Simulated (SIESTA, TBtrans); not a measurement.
# Transport through 13 atomic layers of GaSb(001), Sb-terminated, between W(100) leads (relaxed at zero bias, lead layers held), part 2 of 3

Which level of theory is enough for the transmission of 13 atomic layers of GaSb(001), Sb-terminated, between W(100) leads (relaxed at zero bias, lead layers held)? The current runs along the third cell vector; the first and last atoms are layers of the leads.

SIESTA 5.4.2 and TBtrans 5.4.2; PBE, numerical atomic orbitals (DZP), PseudoDojo norm-conserving files converted to PSML; other levels are named step by step (the session's first sound run).

So far. Step 2 (Relaxing the channel): The path lists 10 of the run's 11 geometries; the energy of the last one is missing from the table. From the first geometry to the last the energy changes by -1.08 eV. Step 3 (The electrode): SIESTA lists orbital radii in bohr. The longest on the lead's atoms, 6.68 bohr, is 3.54 Å, so two such orbitals overlap up to 7.07 Å; the nearest atoms of layers two apart are 8.26 Å apart. The projectors of the pseudopotentials let the Hamiltonian reach a little farther than the overlap.

## Step 4: Self-consistent junction, 0 V, case PBE, DZP, periodic

This step: PBE, numerical atomic orbitals (DZP), PseudoDojo norm-conserving files converted to PSML; periodic run of the junction (SIESTA 5.4.2).

System of this step: 13 atomic layers of GaSb(001), Sb-terminated, between W(100) leads as built, then relaxed. The cell holds 39 atoms: 26 W, 7 Sb and 6 Ga. Cell: a = 4.497 Å, b = 4.497 Å, c = 41.601 Å, α = 90.0°, β = 90.0°, γ = 90.0°. Regions: left electrode layer, 8 atoms (8 W); scattering region, 23 atoms (10 W, 7 Sb and 6 Ga); right electrode layer, 8 atoms (8 W). The structure's axis is c.

The junction runs as a periodic cell, and its Hamiltonian is saved for the transmission.

DEV.fdf

```
SystemLabel DEV
NumberOfAtoms 39
NumberOfSpecies 3
%block ChemicalSpeciesLabel
  1 74 W
  2 51 Sb
  3 31 Ga
%endblock ChemicalSpeciesLabel
LatticeConstant 1.0 Ang
%block LatticeVectors
  4.497199 0.000000 0.000000
  0.000000 4.497199 0.000000
  0.000000 0.000000 41.600821
%endblock LatticeVectors
AtomicCoordinatesFormat Ang
%block AtomicCoordinatesAndAtomicSpecies
  0.000000 0.000000 0.795000 1
  2.248600 2.248600 0.795000 1
  2.248600 0.000000 2.385000 1
  0.000000 2.248600 2.385000 1
  0.000000 0.000000 3.975000 1
  2.248600 2.248600 3.975000 1
  2.248600 0.000000 5.565000 1
  0.000000 2.248600 5.565000 1
  0.000001 0.000001 7.150916 1
  2.248600 2.248600 7.205232 1
  2.248600 0.000000 8.697231 1
  0.000000 2.248600 8.682226 1
  0.000001 0.000001 10.450190 2
  2.248600 0.000000 12.310659 3
  2.248600 2.248600 13.860101 2
  0.000000 2.248600 15.441751 3
  0.000000 0.000000 16.967394 2
  2.248600 0.000000 18.491435 3
  2.248600 2.248600 20.005186 2
  0.000000 2.248600 21.518858 3
  0.000000 0.000000 23.043171 2
  2.248601 0.000001 24.569068 3
  2.248600 2.248600 26.150110 2
  0.000000 2.248600 27.697322 3
  0.000001 0.000002 29.554126 2
  2.248600 0.000001 31.329009 1
  0.000001 2.248600 31.314580 1
  0.000001 0.000001 32.862659 1
  2.248600 2.248600 32.805705 1
  2.248600 0.000001 34.453711 1
  0.000001 2.248600 34.458122 1
  0.000000 0.000000 36.035821 1
  2.248600 2.248600 36.035821 1
  2.248600 0.000000 37.625821 1
  0.000000 2.248600 37.625821 1
  0.000000 0.000000 39.215821 1
  2.248600 2.248600 39.215821 1
  2.248600 0.000000 40.805821 1
  0.000000 2.248600 40.805821 1
%endblock AtomicCoordinatesAndAtomicSpecies
XC.Functional GGA
XC.Authors PBE
PAO.BasisSize DZP
PAO.EnergyShift 0.01 Ry
PAO.SplitNorm 0.15
Mesh.Cutoff 300 Ry
ElectronicTemperature 300 K
Spin non-polarized
MaxSCFIterations 200
SCF.MustConverge true
SCF.DM.Tolerance 0.0001
SCF.H.Tolerance 0.001 eV
SCF.Mixer.Method Pulay
SCF.Mixer.Weight 0.05
SCF.Mixer.History 10
WriteMullikenPop 1
%block kgrid.MonkhorstPack
  6 0 0 0.0
  0 6 0 0.0
  0 0 2 0.0
%endblock kgrid.MonkhorstPack
%block TS.Elecs
  Left
  Right
%endblock TS.Elecs
%block TS.Elec.Left
  HS ELEC.TSHS
  DM-init bulk
  chemical-potential Left
  semi-inf-direction -A3
  electrode-position 1
  bulk true
  Eta 0.0001 eV
  Out-of-core true
  tbt.Out-of-core false
%endblock TS.Elec.Left
%block TS.Elec.Right
  HS ELEC.TSHS
  DM-init bulk
  chemical-potential Right
  semi-inf-direction +A3
  electrode-position end -1
  bulk true
  Eta 0.0001 eV
  Out-of-core true
  tbt.Out-of-core false
%endblock TS.Elec.Right
%block TS.ChemPots
  Left
  Right
%endblock TS.ChemPots
%block TS.ChemPot.Left
  mu V/2
  contour.eq
    begin
      C-Left
      T-Left
    end
%endblock TS.ChemPot.Left
%block TS.Contour.C-Left
  part circle
  from -100.0 eV + V/2 to -10 kT + V/2
  points 40
  method g-legendre
%endblock TS.Contour.C-Left
%block TS.Contour.T-Left
  part tail
  from prev to inf
  points 10
  method g-fermi
%endblock TS.Contour.T-Left
%block TS.ChemPot.Right
  mu -V/2
  contour.eq
    begin
      C-Right
      T-Right
    end
%endblock TS.ChemPot.Right
%block TS.Contour.C-Right
  part circle
  from -100.0 eV - V/2 to -10 kT - V/2
  points 40
  method g-legendre
%endblock TS.Contour.C-Right
%block TS.Contour.T-Right
  part tail
  from prev to inf
  points 10
  method g-fermi
%endblock TS.Contour.T-Right
TS.Elecs.Neglect.Principal true
TS.Contours.Eq.Pole 2.5 eV
%block TS.Contours.nEq
  neq
%endblock TS.Contours.nEq
%block TS.Contour.nEq.neq
  part line
  from -|V|/2 - 5 kT to |V|/2 + 5 kT
  delta 0.02 eV
  method mid-rule
%endblock TS.Contour.nEq.neq
Diag.ParallelOverK true
SaveElectrostaticPotential true
DM.UseSaveDM true
SolutionMethod diagon
TS.HS.Save true
```

On the command line:

```console
$ OMP_NUM_THREADS=1 mpirun -n 4 siesta DEV.fdf > periodic.scf0.out
```

The program printed:

```text
[set-up: chosen lines alone; mixer, timer, moment and ruler lines and repeats of a warning are left out throughout]
                           *  WELCOME TO SIESTA  *
reinit: Reading from file DEV.fdf
reinit: System Label: DEV
Semicore shell(s) with  8 electrons included in the valence for W
Semicore shell(s) with 10 electrons included in the valence for Sb
Semicore shell(s) with 10 electrons included in the valence for Ga
# WARNING: This information might be incomplete!
siesta: System type = bulk
initatomlists: Number of atoms, orbitals, and projectors:     39   728  1066
redata: Spin configuration                          = none
redata: Mesh Cutoff                                 =   300.0000 Ry
redata: Max. number of SCF Iter                     =      200
Total number of electrons:   547.000000
siesta: k-grid: Number of k-points = 46
Attempting to read DM from file... Failed...
InitMesh: MESH = 48 x 48 x 450 = 1036800
InitMesh: Mesh cutoff (required, used) =   300.000   314.848 Ry
[...]
iscf     Eharris(eV)        E_KS(eV)     FreeEng(eV)     dDmax    Ef(eV) dHmax(eV)
   scf:    1   -82966.226338   -83292.032727   -83292.057886  1.337589 -2.439863 74.614674
   scf:    2   -59003.542865   -75893.417123   -75893.503237  1.010745 -3.378399580.195219
   scf:    3   -82258.570689   -83380.449652   -83380.472368  1.042119 -2.635282 50.233393
   scf:    4   -83425.790760   -83407.431950   -83407.467533  0.056360 -2.654253 31.070381
   scf:    5   -83411.062180   -83411.934819   -83411.972722  0.034333 -2.683987 26.814125
   scf:    6   -83431.199520   -83424.372948   -83424.416730  0.042172 -2.769182 13.857120
   scf:    7   -83434.082596   -83431.025120   -83431.072519  0.094397 -2.955867  4.418468
   scf:    8   -83431.633456   -83432.614540   -83432.664842  0.110562 -3.174981 10.631079
   scf:    9   -83435.410998   -83434.252807   -83434.301216  0.081566 -3.331212  9.812408
   scf:   10   -83436.931894   -83436.755285   -83436.808953  0.023546 -3.313418  2.279297
   scf:   11   -83435.249755   -83436.406367   -83436.458483  0.027175 -3.327516  4.795235
   scf:   12   -83434.547763   -83436.504036   -83436.557482  0.017311 -3.338603  4.606949
   scf:   13   -83437.097414   -83436.976406   -83437.030165  0.008113 -3.340124  0.605288
   scf:   14   -83436.981955   -83436.991072   -83437.045083  0.005086 -3.333771  0.488629
   scf:   15   -83436.991286   -83436.997524   -83437.051482  0.003144 -3.338859  0.315899
   scf:   16   -83437.001753   -83437.000535   -83437.054533  0.001108 -3.338381  0.118081
   scf:   17   -83437.002073   -83437.001394   -83437.055423  0.001029 -3.338427  0.052617
   scf:   18   -83437.003177   -83437.002430   -83437.056474  0.001529 -3.337728  0.074613
   scf:   19   -83437.002703   -83437.002583   -83437.056632  0.000433 -3.337208  0.053893
   scf:   20   -83437.002751   -83437.002673   -83437.056727  0.000363 -3.337185  0.050285
   scf:   21   -83437.002932   -83437.002827   -83437.056894  0.001092 -3.337173  0.017769
   scf:   22   -83437.002852   -83437.002842   -83437.056910  0.000196 -3.337301  0.008484
   scf:   23   -83437.002855   -83437.002849   -83437.056919  0.000136 -3.337344  0.005059
   scf:   24   -83437.002858   -83437.002854   -83437.056922  0.000095 -3.337351  0.003596
   scf:   25   -83437.002861   -83437.002858   -83437.056926  0.000116 -3.337297  0.002513
   scf:   26   -83437.002862   -83437.002860   -83437.056927  0.000063 -3.337287  0.002061
   scf:   27   -83437.002863   -83437.002862   -83437.056928  0.000058 -3.337272  0.001875
   scf:   28   -83437.002864   -83437.002863   -83437.056929  0.000042 -3.337242  0.001575
   scf:   29   -83437.002866   -83437.002864   -83437.056929  0.000052 -3.337184  0.001131
   scf:   30   -83437.002867   -83437.002866   -83437.056930  0.000051 -3.337131  0.001082
   scf:   31   -83437.002868   -83437.002867   -83437.056930  0.000039 -3.337107  0.000224
SCF Convergence by DM+H criterion
max |DM_out - DM_in|         :     0.0000391136
max |H_out - H_in|      (eV) :     0.0002242337
SCF cycle converged after 31 iterations
[...]
siesta: E_KS(eV) =           -83437.0029
[...]
Max    0.351667    constrained
[...]
siesta: Final energy (eV):
siesta:  Band Struct. =  -15350.052862
siesta:       Kinetic =   34668.412050
siesta:       Hartree =  140478.009279
siesta:         Edftu =       0.000000
siesta:       Eso     =       0.000000
siesta:    Ext. field =       0.000000
siesta:         Exch. =  -18234.431920
siesta:         Corr. =   -1217.067171
siesta:     Bulk bias =       0.000000
siesta:   Exch.-corr. =  -19451.499092
siesta:  Ion-electron = -318084.507740
siesta:       Ion-ion =   78952.582636
siesta:       Ekinion =       0.000000
siesta: D3 dispersion =       0.000000
siesta:         Total =  -83437.002867
siesta:         Fermi =      -3.337107
[...]
WARNING: BASIS_ENTHALPY and BASIS_HARRIS_ENTHALPY files are deprecated. They will be removed in future releases.
[...]
Job completed
Job completed
```

Elapsed: 10 min, on 4 MPI ranks of Arm Neoverse V1, shared host; peak memory 1.9 GiB.

Numbers from this step:

```yaml
free_energy: -83437.0569 eV
fermi_energy: -3.337 eV
orbitals: 728
lead_step: 0.05202 eV
```

This run is periodic; the leads' self-energies come in only at the next step. Counted from each run's Fermi level, the end layer's on-site energies lie 0.052 eV from those of the bulk electrode, a step that scatters a little. The largest force on an atom between the electrode layers is 0.35 eV/Å.

## Step 5: T(E) at 0 V, case PBE, DZP, periodic

This step: PBE, numerical atomic orbitals (DZP), PseudoDojo norm-conserving files converted to PSML; Hamiltonian of the periodic cell between leads' self-energies (TBtrans 5.4.2).

T(E) comes from the Green function of the saved Hamiltonian with both leads attached, energy by energy.

TBT.fdf

```
TS.Voltage 0 eV
TBT.HS DEV.TSHS
%block TBT.k
  12 0 0 0.0
  0 12 0 0.0
  0 0 1 0.0
%endblock TBT.k
%block TBT.Contour.line
  from -1.02 eV to 1.02 eV
  delta 0.04 eV
  method mid-rule
%endblock TBT.Contour.line
TBT.T.Bulk true
TBT.DOS.Gf true
TBT.T.Eig 0
TBT.Elecs.Eta 0.0001 eV
%include DEV.fdf
```

On the command line:

```console
$ OMP_NUM_THREADS=1 mpirun -n 4 tbtrans TBT.fdf > periodic.tbt0.out
```

The program printed:

```text
[set-up: chosen lines alone; mixer, timer, moment and ruler lines and repeats of a warning are left out throughout]
                           *  WELCOME TO TBtrans  *
reinit: Reading from file TBT.fdf
reinit: System Label: DEV
tbt: Number of transport k-points = 74
tbt: Electronic temperature (reference)             =  300.0000 K
tbt: No applied bias
tbt:           >> Electrodes <<
tbt: >> Left
tbt:   Chemical shift                               =    0.000000 eV
tbt:   Electronic temperature                       =  300.000000 K
tbt:   Electrode self-energy imaginary Eta          =  0.1000E-03 eV
tbt: >> Right
tbt:   Chemical shift                               =    0.000000 eV
tbt:   Electronic temperature                       =  300.000000 K
tbt:   Electrode self-energy imaginary Eta          =  0.1000E-03 eV
ts:              >> TBtrans contour <<
 Left principal cell is perfect!
 Right principal cell is perfect!
Region (23): [A]-device
  [ 9 -- 31 ]
  [ 1 -- 8 ]
  [ 9 -- 14 ]
  [ 32 -- 39 ]
  [ 25 -- 31 ]
Region (4): [TRI] device region
tbt: [memory] sum of electrode and sparse: 22.565 MB
tbt: Estimated file size of DEV.TBT.nc: 10.534 MB
[...]
Currents (ensure entire Fermi function window):
Left -> Right, V [V] / I [A]:  0.00000     V /  0.00000     A
Left -> Right, V [V] / P [W]:  0.00000     V /  0.00000     W
```

Elapsed: 6.5 min, on 4 MPI ranks; peak memory 0.28 GiB.

This step gave:

* transmission at the Fermi level: 0.09295
* open channels of the lead: 2.568
* conductance: 0.09357 G₀
* conductance per area: 3.58e13 S/m²

One spin. Transmission against energy, zero at the Fermi level:

```
energy (eV)  transmission
     -1.000        0.0916
     -0.960        0.0797
     -0.880        0.0576
     -0.840        0.0484
     -0.800        0.0409
     -0.720        0.0773
     -0.680        0.0766
     -0.640        0.0478
     -0.560        0.0506
     -0.520        0.0524
     -0.440        0.0798
     -0.400        0.0442
     -0.360        0.0346
     -0.280        0.0922
     -0.240        0.0860
     -0.200        0.0897
     -0.120         0.138
     -0.080         0.131
     -0.040         0.111
      0.000        0.0929
      0.040        0.0732
      0.080        0.0735
      0.120        0.0508
      0.200        0.0689
      0.240        0.0857
      0.280        0.0762
      0.360        0.0488
      0.400        0.0551
      0.440        0.0792
      0.520         0.116
      0.560         0.135
      0.640         0.107
      0.680         0.134
      0.720         0.114
      0.800         0.169
      0.840         0.222
      0.880         0.191
      0.960         0.182
      1.000         0.242
```

At the mean Fermi level; k in fractions of b1, b2. Transmission by k, the first 40 of 74 rows:

```csv
k1,k2,weight,t
-0.4167,0,0.01389,0.01947
-0.3333,0,0.01389,0.2233
-0.25,0,0.01389,0.5232
-0.1667,0,0.01389,0.5052
-0.08333,0,0.01389,0.9871
0,0,0.006944,0.002595
0.5,0,0.006944,3.70e-7
-0.4167,0.08333,0.01389,0.001188
-0.3333,0.08333,0.01389,0.1355
-0.25,0.08333,0.01389,0.08977
-0.1667,0.08333,0.01389,0.1912
-0.08333,0.08333,0.01389,0.0963
0,0.08333,0.01389,0.9894
0.08333,0.08333,0.01389,0.0963
0.1667,0.08333,0.01389,0.1912
0.25,0.08333,0.01389,0.08977
0.3333,0.08333,0.01389,0.1355
0.4167,0.08333,0.01389,0.001188
0.5,0.08333,0.01389,9.89e-9
-0.4167,0.1667,0.01389,1.02e-4
-0.3333,0.1667,0.01389,1.42e-4
-0.25,0.1667,0.01389,2.50e-4
-0.1667,0.1667,0.01389,0.06771
-0.08333,0.1667,0.01389,0.1887
0,0.1667,0.01389,0.4702
0.08333,0.1667,0.01389,0.1887
0.1667,0.1667,0.01389,0.06771
0.25,0.1667,0.01389,2.50e-4
0.3333,0.1667,0.01389,1.42e-4
0.4167,0.1667,0.01389,1.02e-4
0.5,0.1667,0.01389,4.39e-12
-0.4167,0.25,0.01389,2.16e-5
-0.3333,0.25,0.01389,2.07e-4
-0.25,0.25,0.01389,9.76e-7
-0.1667,0.25,0.01389,5.71e-4
-0.08333,0.25,0.01389,0.07711
0,0.25,0.01389,0.72
0.08333,0.25,0.01389,0.07711
0.1667,0.25,0.01389,5.71e-4
0.25,0.25,0.01389,9.76e-7
```

Mulliken DOS an atom, one spin over height of the atomic layer and energy from the Fermi level.

Ten even steps from '0' (0.02 states/eV) to '9' (4.59 states/eV), each cell a mean:
```
100000000000000117
000000000000000019
000000000000000019
000000000000000006
000000000000000019
000000000000000007
000000000000000104
000000000000000003
010000000000000002
000000000000000002
010000000000000102
010000000000000103
010000000000000103
010000000000000103
020000000000000102
010000000000000202
010000000000000202
010000000000000102
010000000000000102
110000000000000003
000000000000000002
000000000000000001
```
Columns: height of the atomic layer (Å) from 7.18 to 34.5 (not evenly spaced); rows upwards: energy from the Fermi level (eV) from -1 to 1.

One spin. Table of open channels of the lead by energy, zero at the Fermi level:

```
energy (eV)  open channels of the lead
     -1.000                       2.68
     -0.920                       2.73
     -0.880                       2.65
     -0.800                       2.54
     -0.720                       2.49
     -0.640                       2.43
     -0.600                       2.43
     -0.520                       2.49
     -0.440                       2.35
     -0.360                       2.24
     -0.320                       2.24
     -0.240                       2.29
     -0.160                       2.37
     -0.120                       2.32
     -0.040                       2.33
      0.000                       2.57
      0.040                       2.60
      0.120                       2.68
      0.160                       2.85
      0.240                       2.93
      0.320                       3.21
      0.360                       3.23
      0.440                       3.60
      0.520                       3.62
      0.600                       3.73
      0.640                       3.82
      0.720                       4.22
      0.800                       4.44
      0.880                       4.61
      0.920                       4.64
      1.000                       4.69
```

One spin; device region. Table of density of states, device by energy, zero at the Fermi level; read off at these points:

| energy (eV) | density of states, device (states/eV) |
| --- | --- |
| -1.000 | 4.88 |
| -0.960 | 4.93 |
| -0.880 | 5.56 |
| -0.840 | 6.45 |
| -0.800 | 6.79 |
| -0.760 | 10.5 |
| -0.720 | 6.85 |
| -0.680 | 7.98 |
| -0.640 | 7.24 |
| -0.560 | 10.3 |
| -0.520 | 7.89 |
| -0.480 | 11.0 |
| -0.440 | 8.46 |
| -0.400 | 8.68 |
| -0.360 | 8.00 |
| -0.320 | 10.9 |
| -0.280 | 8.18 |
| -0.240 | 7.80 |
| -0.200 | 9.27 |
| -0.120 | 7.68 |
| -0.080 | 8.17 |
| -0.040 | 9.18 |
| 0.000 | 6.91 |
| 0.040 | 7.22 |
| 0.080 | 7.00 |
| 0.120 | 6.77 |
| 0.200 | 6.67 |
| 0.240 | 7.97 |
| 0.280 | 6.18 |
| 0.360 | 6.86 |
| 0.400 | 7.90 |
| 0.440 | 9.53 |
| 0.520 | 10.8 |
| 0.560 | 12.9 |
| 0.600 | 14.8 |
| 0.640 | 11.4 |
| 0.680 | 10.7 |
| 0.720 | 11.1 |
| 0.800 | 16.4 |
| 0.840 | 16.9 |
| 0.880 | 15.8 |
| 0.960 | 14.1 |
| 1.000 | 13.2 |

The conductance is 0.0936 G0. The layers next to the electrodes carry up to 5.6 times the density of states of their neighbours, as a mean over the energy window, which a clean join to the bulk electrodes would not give, so these densities of states aren't the junction's own. In two junctions of this kind that were run again with their own Hamiltonian in the electrode layers, the excess vanished and the conductance moved by 4 and 5 % (one of them with a smaller broadening too); single k-points can move more. By hand: With G0 = 2e²/h = 77.48 µS, G = 0.0936 × 77.48 µS = 7.25 µS, a resistance of 138 kΩ a cell. Per area that is a resistance of 0.0279 Ω µm².

## Step 6: The junction at zero bias, case basis SZP

This step: PBE, numerical atomic orbitals (SZP), PseudoDojo norm-conserving files converted to PSML; periodic run of the junction (SIESTA 5.4.2).

Changed here: basis SZP. A smaller basis is cheaper as a rule and a larger one more complete; the conductance shows what that is worth. The electrode was run again at this level first.

Changes to DEV.fdf since step 4:

```diff
@@ -58,3 +58,3 @@
 XC.Authors PBE
-PAO.BasisSize DZP
+PAO.BasisSize SZP
 PAO.EnergyShift 0.01 Ry
```

On the command line:

```console
$ OMP_NUM_THREADS=1 mpirun -n 4 siesta DEV.fdf > szp.scf0.out
```

The program printed:

```text
[...]
initatomlists: Number of atoms, orbitals, and projectors:     39   520  1066
siesta: k-grid: Number of k-points = 46
Attempting to read DM from file... Failed...
InitMesh: MESH = 48 x 48 x 450 = 1036800
[...]
iscf     Eharris(eV)        E_KS(eV)     FreeEng(eV)     dDmax    Ef(eV) dHmax(eV)
[...]
scf:   23   -83430.100476   -83430.100472   -83430.149735  0.000111 -3.324004  0.006893
   scf:   24   -83430.100478   -83430.100475   -83430.149740  0.000108 -3.324188  0.003840
   scf:   25   -83430.100476   -83430.100476   -83430.149743  0.000096 -3.324289  0.001140
   scf:   26   -83430.100477   -83430.100476   -83430.149743  0.000009 -3.324278  0.000959
[...]
SCF Convergence by DM+H criterion
max |DM_out - DM_in|         :     0.0000094272
max |H_out - H_in|      (eV) :     0.0009592098
SCF cycle converged after 26 iterations
siesta:         Total =  -83430.100476
siesta:         Fermi =      -3.324278
Job completed
```

Elapsed: 3.8 min, on 4 MPI ranks; peak memory 1.5 GiB.

Numbers from this step:

| Item | Value |
| --- | --- |
| free energy | -83430.1497 eV |
| Fermi energy | -3.324 eV |
| orbitals | 520 |
| lead step | 0.05340 eV |

Counted from each run's Fermi level, the end layer's on-site energies lie 0.053 eV from those of the bulk electrode, a step that scatters a little. The largest force on an atom between the electrode layers is 0.43 eV/Å.

(Continued in part 3 of 3.)

[Logs are printed without paths, hosts, clocks, repeated set-up lines and the standing remarks that a program may print on its own settings, such as how far it seeks lower states.]

[Hosts, paths, dates, database ids (printed as entryN), source tags and the programs' standing remarks are cut or masked in the printed files.]

[The hand estimate by Mott's formula is printed only where it lies within 25 % of the full integral.]
